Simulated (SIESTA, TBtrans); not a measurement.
# 7 layers of MgO(001) between Fe (100) leads (relaxed at zero bias, lead layers held): electron transport, part 3 of 5

A study of how the conductance of 7 layers of MgO(001) between Fe (100) leads (relaxed at zero bias, lead layers held) changes with the level of theory. The current runs along the third cell vector; the first and last atoms are layers of the leads.

SIESTA 5.4.2 and TBtrans 5.4.2; PBE, numerical atomic orbitals (DZP), PseudoDojo norm-conserving files converted to PSML; other levels are named step by step (the session's first sound run).

So far. Step 2 (Relaxing the channel): The path lists 7 of the run's 8 geometries; the energy of the last one is missing from the table. From the first geometry to the last the energy changes by -0.149 eV. Step 3 (The electrode): SIESTA lists orbital radii in bohr. The longest on the lead's atoms, 6.58 bohr, is 3.48 Å, so two such orbitals overlap up to 6.96 Å; the nearest atoms of layers two apart are 10.23 Å apart. The projectors of the pseudopotentials let the Hamiltonian reach a little farther than the overlap.

### Step 4. The junction at zero bias, case PBE, DZP, periodic

This step: PBE, numerical atomic orbitals (DZP), PseudoDojo norm-conserving files converted to PSML; periodic run of the junction (SIESTA 5.4.2).

System of this step: 7 layers of MgO(001) between Fe (100) leads as built, then relaxed. The cell holds 31 atoms: 17 Fe, 7 O and 7 Mg. Its edges and angles: a = 2.866 Å, b = 2.866 Å, c = 40.248 Å, α = 90.0°, β = 90.0°, γ = 90.0°. Regions: left electrode layer, 6 atoms (6 Fe); scattering region, 19 atoms (5 Fe, 7 O and 7 Mg); right electrode layer, 6 atoms (6 Fe). The structure's axis is c.

The junction runs as a periodic cell, and its Hamiltonian is saved for the transmission.

Contents of DEV.fdf:

```
SystemLabel DEV
NumberOfAtoms 31
NumberOfSpecies 3
%block ChemicalSpeciesLabel
  1 26 Fe
  2 8 O
  3 12 Mg
%endblock ChemicalSpeciesLabel
LatticeConstant 1.0 Ang
%block LatticeVectors
  2.866000 0.000000 0.000000
  0.000000 2.866000 0.000000
  0.000000 0.000000 40.248000
%endblock LatticeVectors
AtomicCoordinatesFormat Ang
%block AtomicCoordinatesAndAtomicSpecies
  0.000000 0.000000 0.716500 1
  1.433000 1.433000 2.149500 1
  0.000000 0.000000 3.582500 1
  1.433000 1.433000 5.015500 1
  0.000000 0.000000 6.448500 1
  1.433000 1.433000 7.881500 1
  -0.000000 0.000000 9.318573 1
  1.433000 1.433000 10.662402 1
  1.433000 1.433000 12.901651 2
  -0.000000 -0.000000 12.851139 3
  0.000000 -0.000000 15.068762 2
  1.433000 1.433000 15.078709 3
  1.433000 1.433000 17.239600 2
  -0.000000 -0.000000 17.230740 3
  0.000000 0.000000 19.409883 2
  1.433000 1.433000 19.410969 3
  1.433000 1.433000 21.575730 2
  0.000000 -0.000000 21.575697 3
  -0.000000 -0.000000 23.742721 2
  1.433000 1.433000 23.728250 3
  1.433000 1.433000 25.908983 2
  0.000000 0.000000 25.947705 3
  1.433000 1.433000 28.154293 1
  0.000000 -0.000000 29.496501 1
  1.433000 1.433000 30.943252 1
  0.000000 0.000000 32.366500 1
  1.433000 1.433000 33.799500 1
  0.000000 0.000000 35.232500 1
  1.433000 1.433000 36.665500 1
  0.000000 0.000000 38.098500 1
  1.433000 1.433000 39.531500 1
%endblock AtomicCoordinatesAndAtomicSpecies
%block DM.InitSpin
  1 2.60
  2 2.60
  3 2.60
  4 2.60
  5 2.60
  6 2.60
  7 2.60
  8 2.60
  23 2.60
  24 2.60
  25 2.60
  26 2.60
  27 2.60
  28 2.60
  29 2.60
  30 2.60
  31 2.60
%endblock DM.InitSpin
XC.Functional GGA
XC.Authors PBE
PAO.BasisSize DZP
PAO.EnergyShift 0.01 Ry
PAO.SplitNorm 0.15
Mesh.Cutoff 300 Ry
ElectronicTemperature 300 K
Spin polarized
MaxSCFIterations 200
SCF.MustConverge true
SCF.DM.Tolerance 0.0001
SCF.H.Tolerance 0.001 eV
SCF.Mixer.Method Pulay
SCF.Mixer.Weight 0.05
SCF.Mixer.History 10
WriteMullikenPop 1
%block kgrid.MonkhorstPack
  10 0 0 0.0
  0 10 0 0.0
  0 0 2 0.0
%endblock kgrid.MonkhorstPack
%block TS.Elecs
  Left
  Right
%endblock TS.Elecs
%block TS.Elec.Left
  HS ELEC.TSHS
  DM-init bulk
  chemical-potential Left
  semi-inf-direction -A3
  electrode-position 1
  bulk true
  Eta 0.0001 eV
  Out-of-core false
  tbt.Out-of-core false
%endblock TS.Elec.Left
%block TS.Elec.Right
  HS ELEC.TSHS
  DM-init bulk
  chemical-potential Right
  semi-inf-direction +A3
  electrode-position end -1
  bulk true
  Eta 0.0001 eV
  Out-of-core false
  tbt.Out-of-core false
%endblock TS.Elec.Right
%block TS.ChemPots
  Left
  Right
%endblock TS.ChemPots
%block TS.ChemPot.Left
  mu V/2
  contour.eq
    begin
      C-Left
      T-Left
    end
%endblock TS.ChemPot.Left
%block TS.Contour.C-Left
  part circle
  from -110.0 eV + V/2 to -10 kT + V/2
  points 40
  method g-legendre
%endblock TS.Contour.C-Left
%block TS.Contour.T-Left
  part tail
  from prev to inf
  points 10
  method g-fermi
%endblock TS.Contour.T-Left
%block TS.ChemPot.Right
  mu -V/2
  contour.eq
    begin
      C-Right
      T-Right
    end
%endblock TS.ChemPot.Right
%block TS.Contour.C-Right
  part circle
  from -110.0 eV - V/2 to -10 kT - V/2
  points 40
  method g-legendre
%endblock TS.Contour.C-Right
%block TS.Contour.T-Right
  part tail
  from prev to inf
  points 10
  method g-fermi
%endblock TS.Contour.T-Right
TS.Elecs.Neglect.Principal true
TS.Contours.Eq.Pole 2.5 eV
%block TS.Contours.nEq
  neq
%endblock TS.Contours.nEq
%block TS.Contour.nEq.neq
  part line
  from -|V|/2 - 5 kT to |V|/2 + 5 kT
  delta 0.02 eV
  method mid-rule
%endblock TS.Contour.nEq.neq
Diag.ParallelOverK true
SaveElectrostaticPotential true
DM.UseSaveDM true
SolutionMethod diagon
TS.HS.Save true
```

Run with:

```bash
$ OMP_NUM_THREADS=1 mpirun -n 4 siesta DEV.fdf > periodic.scf0.out
```

The program printed:

```text
[set-up: chosen lines alone; mixer, timer, moment and ruler lines and repeats of a warning are left out throughout]
                           *  WELCOME TO SIESTA  *
reinit: Reading from file DEV.fdf
reinit: System Label: DEV
Semicore shell(s) with  8 electrons included in the valence for Fe
Semicore shell(s) with  8 electrons included in the valence for Mg
# WARNING: This information might be incomplete!
siesta: System type = bulk
initatomlists: Number of atoms, orbitals, and projectors:     31   477   453
redata: Spin configuration                          = collinear
redata: Mesh Cutoff                                 =   300.0000 Ry
redata: Max. number of SCF Iter                     =      200
Total number of electrons:   384.000000
siesta: k-grid: Number of k-points = 116
Attempting to read DM from file... Failed...
InitMesh: MESH = 30 x 30 x 432 = 388800
InitMesh: Mesh cutoff (required, used) =   300.000   302.825 Ry
[...]
iscf     Eharris(eV)        E_KS(eV)     FreeEng(eV)     dDmax    Ef(eV) dHmax(eV)
   scf:    1   -72135.197477   -72365.595488   -72365.638154  0.625272 -2.195058 30.774562
   scf:    2   -70006.824752   -71621.786698   -71621.833952  0.518619 -2.562914299.728902
   scf:    3   -72399.583224   -72056.068815   -72056.118018  0.112097 -2.720860196.359917
   scf:    4   -72052.224324   -72056.034802   -72056.085807  0.041700 -2.784872204.264978
   scf:    5   -72097.880868   -72365.354157   -72365.390406  0.424081 -3.531865 67.622618
   scf:    6   -72371.271982   -72374.919781   -72374.955129  0.035928 -3.567383 46.815180
   scf:    7   -72446.781151   -72418.076183   -72418.108160  0.094714 -4.031038 25.268144
   scf:    8   -72364.489156   -72418.056559   -72418.111034  0.232206 -4.619882 36.572727
   scf:    9   -72370.673715   -72400.341761   -72400.395594  0.117103 -4.856626 43.334352
   scf:   10   -72440.721998   -72423.324312   -72423.377618  0.071475 -4.789469 25.122564
   scf:   11   -72440.320940   -72433.334824   -72433.388013  0.054862 -4.687773 12.944137
   scf:   12   -72377.213176   -72410.767639   -72410.822731  0.101562 -4.639855 39.392203
   scf:   13   -72444.028335   -72438.051093   -72438.096064  0.144562 -4.351862  5.118113
   scf:   14   -72437.238461   -72438.318751   -72438.356056  0.046985 -4.327646  5.217093
   scf:   15   -72438.621970   -72438.566492   -72438.606038  0.015014 -4.332236  2.061963
   scf:   16   -72438.600807   -72438.598644   -72438.639360  0.004393 -4.326785  1.033864
   scf:   17   -72438.359806   -72438.530429   -72438.573757  0.016184 -4.294621  3.670684
   scf:   18   -72438.695923   -72438.695683   -72438.736919  0.016135 -4.278330  0.415529
   scf:   19   -72438.696196   -72438.697191   -72438.737977  0.002225 -4.280810  0.658753
   scf:   20   -72438.698752   -72438.698471   -72438.739088  0.001026 -4.282881  0.710222
   scf:   21   -72438.711034   -72438.705027   -72438.745380  0.002122 -4.285301  0.769235
   scf:   22   -72438.696205   -72438.701483   -72438.741549  0.002000 -4.288207  1.053854
   scf:   23   -72438.709970   -72438.706332   -72438.746458  0.000757 -4.288136  0.856569
   scf:   24   -72438.718600   -72438.713393   -72438.753566  0.001024 -4.288633  0.476709
[... further lines left out ...]
   scf:   33   -72438.736749   -72438.735643   -72438.774408  0.001346 -4.289844  0.075638
   scf:   34   -72438.736341   -72438.735992   -72438.774642  0.000702 -4.289077  0.023844
   scf:   35   -72438.736175   -72438.736083   -72438.774680  0.000219 -4.289071  0.020635
   scf:   36   -72438.736092   -72438.736088   -72438.774685  0.000071 -4.289056  0.016786
   scf:   37   -72438.736203   -72438.736145   -72438.774706  0.000164 -4.288934  0.012439
   scf:   38   -72438.736232   -72438.736188   -72438.774721  0.000137 -4.288837  0.009516
   scf:   39   -72438.736272   -72438.736231   -72438.774741  0.000223 -4.288498  0.011940
   scf:   40   -72438.736218   -72438.736224   -72438.774740  0.000073 -4.288452  0.009039
   scf:   41   -72438.736302   -72438.736263   -72438.774754  0.000152 -4.288279  0.006749
   scf:   42   -72438.736281   -72438.736272   -72438.774757  0.000037 -4.288204  0.007239
   scf:   43   -72438.736254   -72438.736264   -72438.774755  0.000047 -4.288342  0.006273
   scf:   44   -72438.736347   -72438.736305   -72438.774767  0.000122 -4.288276  0.004018
   scf:   45   -72438.736380   -72438.736342   -72438.774776  0.000108 -4.288265  0.003212
   scf:   46   -72438.736379   -72438.736361   -72438.774779  0.000055 -4.288247  0.002870
   scf:   47   -72438.736432   -72438.736396   -72438.774784  0.000108 -4.288126  0.001994
   scf:   48   -72438.736431   -72438.736413   -72438.774787  0.000065 -4.288044  0.001854
   scf:   49   -72438.736397   -72438.736405   -72438.774787  0.000040 -4.288083  0.002149
   scf:   50   -72438.736445   -72438.736425   -72438.774790  0.000107 -4.287975  0.002363
   scf:   51   -72438.736430   -72438.736427   -72438.774791  0.000042 -4.287961  0.001745
   scf:   52   -72438.736454   -72438.736441   -72438.774793  0.000100 -4.287918  0.001814
   scf:   53   -72438.736472   -72438.736456   -72438.774795  0.000136 -4.287871  0.001411
   scf:   54   -72438.736460   -72438.736458   -72438.774795  0.000038 -4.287884  0.001869
   scf:   55   -72438.736462   -72438.736460   -72438.774795  0.000017 -4.287879  0.001053
   scf:   56   -72438.736453   -72438.736457   -72438.774795  0.000015 -4.287903  0.000744
SCF Convergence by DM+H criterion
max |DM_out - DM_in|         :     0.0000149539
max |H_out - H_in|      (eV) :     0.0007436798
SCF cycle converged after 56 iterations
[...]
siesta: E_KS(eV) =           -72438.7365
[...]
Max    0.241706    constrained
[...]
siesta: Final energy (eV):
siesta:  Band Struct. =  -13659.025582
siesta:       Kinetic =   35299.593498
siesta:       Hartree =   71855.053810
siesta:         Edftu =       0.000000
siesta:       Eso     =       0.000000
siesta:    Ext. field =       0.000000
siesta:         Exch. =   -9983.462776
siesta:         Corr. =    -578.718973
siesta:     Bulk bias =       0.000000
siesta:   Exch.-corr. =  -10562.181749
siesta:  Ion-electron = -181520.166278
siesta:       Ion-ion =   12488.964263
siesta:       Ekinion =       0.000000
siesta: D3 dispersion =       0.000000
siesta:         Total =  -72438.736457
siesta:         Fermi =      -4.287903
siesta: Atomic forces (eV/Ang):
siesta:      1    0.000000    0.000000   -0.001651
siesta:      2    0.000000    0.000000    0.014288
siesta:      3    0.000000    0.000000   -0.068775
siesta:      4    0.000000    0.000000    0.020258
siesta:      5   -0.000000   -0.000000   -0.159549
siesta:      6    0.000000   -0.000000   -0.147363
siesta:      7    0.000000    0.000000    0.078499
siesta:      8    0.000000   -0.000000   -0.202521
siesta:      9   -0.000000    0.000000    0.027228
siesta:     10    0.000000    0.000000    0.007179
siesta:     11   -0.000000   -0.000000   -0.008106
siesta:     12    0.000000   -0.000000   -0.058586
siesta:     13    0.000000   -0.000000   -0.014905
siesta:     14    0.000000   -0.000000    0.148736
siesta:     15   -0.000000   -0.000000   -0.000231
siesta:     16    0.000000    0.000000   -0.148427
siesta:     17    0.000000    0.000000   -0.002318
siesta:     18    0.000000   -0.000000    0.007805
siesta:     19   -0.000000   -0.000000   -0.001323
siesta:     20    0.000000    0.000000    0.241706
siesta:     21    0.000000   -0.000000   -0.061956
siesta:     22    0.000000    0.000000    0.107985
siesta:     23   -0.000000   -0.000000    0.176219
siesta:     24   -0.000000   -0.000000   -0.027376
siesta:     25    0.000000   -0.000000    0.008094
siesta:     26    0.000000    0.000000    0.197952
siesta:     27    0.000000   -0.000000    0.033245
siesta:     28   -0.000000   -0.000000    0.022125
siesta:     29    0.000000   -0.000000   -0.010538
siesta:     30   -0.000000   -0.000000    0.037371
siesta:     31    0.000000   -0.000000   -0.027537
siesta: ----------------------------------------
siesta:    Tot    0.000000    0.000000    0.187531
[...]
WARNING: BASIS_ENTHALPY and BASIS_HARRIS_ENTHALPY files are deprecated. They will be removed in future releases.
[...]
Mulliken Atomic Populations:
Atom #   charge [q] valence [e]      Sz [e]  Species
     1     0.000734   15.999266    2.326717  Fe
     2    -0.001690   16.001690    2.313805  Fe
     3    -0.000129   16.000129    2.342765  Fe
     4     0.000024   15.999976    2.358984  Fe
     5    -0.005935   16.005935    2.404318  Fe
     6     0.024690   15.975310    2.503750  Fe
     7    -0.096678   16.096678    2.432649  Fe
     8     0.144949   15.855051    3.015817  Fe
     9    -0.907725    6.907725    0.036004  O
    10     0.853290    9.146710   -0.065436  Mg
    11    -1.003971    7.003971    0.001934  O
    12     0.996114    9.003886    0.005638  Mg
    13    -1.010495    7.010495    0.000151  O
    14     1.005866    8.994134    0.000029  Mg
    15    -1.007996    7.007996    0.000043  O
    16     1.008594    8.991406    0.000080  Mg
    17    -1.014275    7.014275    0.000154  O
    18     1.007423    8.992577    0.000038  Mg
    19    -1.005432    7.005432    0.001943  O
    20     0.997600    9.002400    0.005628  Mg
    21    -0.906862    6.906862    0.035686  O
    22     0.858376    9.141624   -0.063908  Mg
    23     0.145196   15.854804    3.019448  Fe
    24    -0.097352   16.097352    2.433802  Fe
    25     0.024111   15.975889    2.503406  Fe
    26    -0.007891   16.007891    2.392850  Fe
    27     0.001168   15.998832    2.358671  Fe
    28    -0.000785   16.000785    2.341997  Fe
    29    -0.000586   16.000586    2.314454  Fe
    30    -0.000080   16.000080    2.327580  Fe
    31    -0.000250   16.000250    2.304102  Fe
-------------------------------------------
 Total     0.000000               41.653098
[...]
Job completed
Job completed
```

It took 39 min on 4 MPI ranks of Intel Xeon Platinum 8259CL at 2.50GHz (Skylake/Cascade Lake), shared host; peak memory 1.3 GiB.

This step gave:

```
free energy  : -72438.7748 eV
Fermi energy : -4.288 eV
orbitals     : 477
```

Mulliken moment by element, in μB:

| element | atoms | mean | spread (r.m.s.) | least | largest |
| --- | --- | --- | --- | --- | --- |
| Fe | 17 | 2.45 | 0.21 | 2.30 | 3.02 |
| O | 7 | 0.01 | 0.02 | 0.00 | 0.04 |
| Mg | 7 | -0.02 | 0.03 | -0.07 | 0.01 |

The atoms farthest from the mean of their element:

| atom | x, y, z (Å) | Mulliken moment (μB) |
| --- | --- | --- |
| Fe23 | 1.43, 1.43, 28.15 | 3.02 |
| Fe8 | 1.43, 1.43, 10.66 | 3.02 |
| Fe31 | 1.43, 1.43, 39.53 | 2.30 |
| Fe2 | 1.43, 1.43, 2.15 | 2.31 |
| Fe29 | 1.43, 1.43, 36.67 | 2.31 |
| Fe1 | 0.00, 0.00, 0.72 | 2.33 |
| Fe30 | 0.00, 0.00, 38.10 | 2.33 |
| Fe3 | 0.00, 0.00, 3.58 | 2.34 |

This run is periodic; the leads' self-energies come in only at the next step.

(Part 3 of 5 ends here.)

[Logs are printed without paths, hosts, clocks, repeated set-up lines and the standing remarks that a program may print on its own settings, such as how far it seeks lower states.]

[Hosts, paths, dates, database ids (printed as entryN), source tags and the programs' standing remarks are cut or masked in the printed files.]

[The hand estimate by Mott's formula is printed only where it lies within 25 % of the full integral.]
